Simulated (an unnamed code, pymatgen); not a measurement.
**What cell gives these lines?**

Radiation: neutrons of λ = 1.1545 Å. One phase. It contains Tl, F and Li.

The pattern is calculated, not measured: kinematic powder neutron diffraction, constant wavelength, bound coherent scattering lengths of natural elements, Lorentz factor 1/(sin² θ cos θ), nuclear scattering alone (pymatgen; no thermal factor). Listed are the 25 strongest lines between 1° and 50°.

| 2θ (°) | I |
| --- | --- |
| 13.739 | 67.8 |
| 18.780 | 23.0 |
| 19.409 | 17.9 |
| 19.543 | 12.9 |
| 27.135 | 16.4 |
| 27.222 | 100.0 |
| 27.245 | 99.9 |
| 27.680 | 25.1 |
| 30.937 | 85.8 |
| 33.652 | 19.3 |
| 33.672 | 19.3 |
| 36.434 | 22.5 |
| 36.443 | 22.5 |
| 36.576 | 13.0 |
| 36.603 | 13.0 |
| 38.090 | 45.9 |
| 39.405 | 19.0 |
| 39.686 | 28.4 |
| 42.055 | 14.6 |
| 46.417 | 45.5 |
| 46.439 | 45.4 |
| 48.553 | 33.1 |
| 48.567 | 33.1 |
| 49.844 | 36.6 |
| 49.858 | 36.4 |

Find the lattice, the cell and the symmetry.

The lines index on monoclinic axes, where 1/d² = h²a*² + k²b*² + l²c*² + 2hl a*c* cos β*. Least squares over the listed lines gives a*² = 0.021612, b*² = 0.021318, c*² = 0.079885 and 2a*c* cos β* = 0.000070 Å⁻².

| 2θ (°) | 1/d² obs | hkl | 1/d² calc |
| --- | --- | --- | --- |
| 13.739 | 0.04293 | 110 | 0.04293 |
| 18.780 | 0.07989 | 001 | 0.07989 |
| 19.409 | 0.08527 | 020 | 0.08527 |
| 19.543 | 0.08644 | 200 | 0.08645 |
| 27.135 | 0.16516 | 021 | 0.16516 |
| 27.222 | 0.16620 | 2 0 -1 | 0.16619 |
| 27.245 | 0.16647 | 201 | 0.16647 |
| 27.680 | 0.17173 | 220 | 0.17172 |
| 30.937 | 0.21347 | 130 | 0.21348 |
| 33.652 | 0.25146 | 2 2 -1 | 0.25147 |
| 33.672 | 0.25175 | 221 | 0.25175 |
| 36.434 | 0.29329 | 1 3 -1 | 0.29329 |
| 36.443 | 0.29343 | 131 | 0.29343 |
| 36.576 | 0.29550 | 3 1 -1 | 0.29550 |

(The table shows the first 14 lines; the rest index alike.) Cell: a = 6.8023 Å, b = 6.8489 Å, c = 3.5381 Å, β = 90.05°; volume 164.8 Å³. Other choices of a and c in the same plane describe the same lattice.

All indices obey h+k=2n, so the lattice is C-centred (C). The space group sets no further condition on zones or rows. Absences alone leave C2, Cm and C2/m; intensities must choose among them.

The lines alone don't give the cell's content. In the model, 2 formula units of LiTlF4 fill the cell, 13.7 Å³ a site, density 5.79 g/cm³.

The pattern was computed from this structure, LiTlF4, C2/m (no. 12):

```
site  atom       x       y       z
  2d    Tl     1/2       0     1/2
  4i     F  0.2906       0  0.9998
  4h     F     1/2  0.3076     1/2
  2a    Li       0       0       0
```

The structure is made up (other elements in a known structure type) and was relaxed with DFT (PBE) in that symmetry; it need not be stable.

Wall times of the underlying runs (LiTlF4), all on 4 threads of Arm Neoverse V2, shared host:

| program | run | level | atoms | k-mesh | cutoff | wall time |
| --- | --- | --- | --- | --- | --- | --- |
| pymatgen | neutron powder pattern | – | – | – | – | 1.2 s |
| unnamed code | cell relaxation | PBE | 6 | 6×6×7 | 420 eV | 24 s |

[Logs are printed without paths, hosts, clocks, repeated set-up lines and the standing remarks that a program may print on its own settings, such as how far it seeks lower states.]

[A formula made up here can match a known compound.]
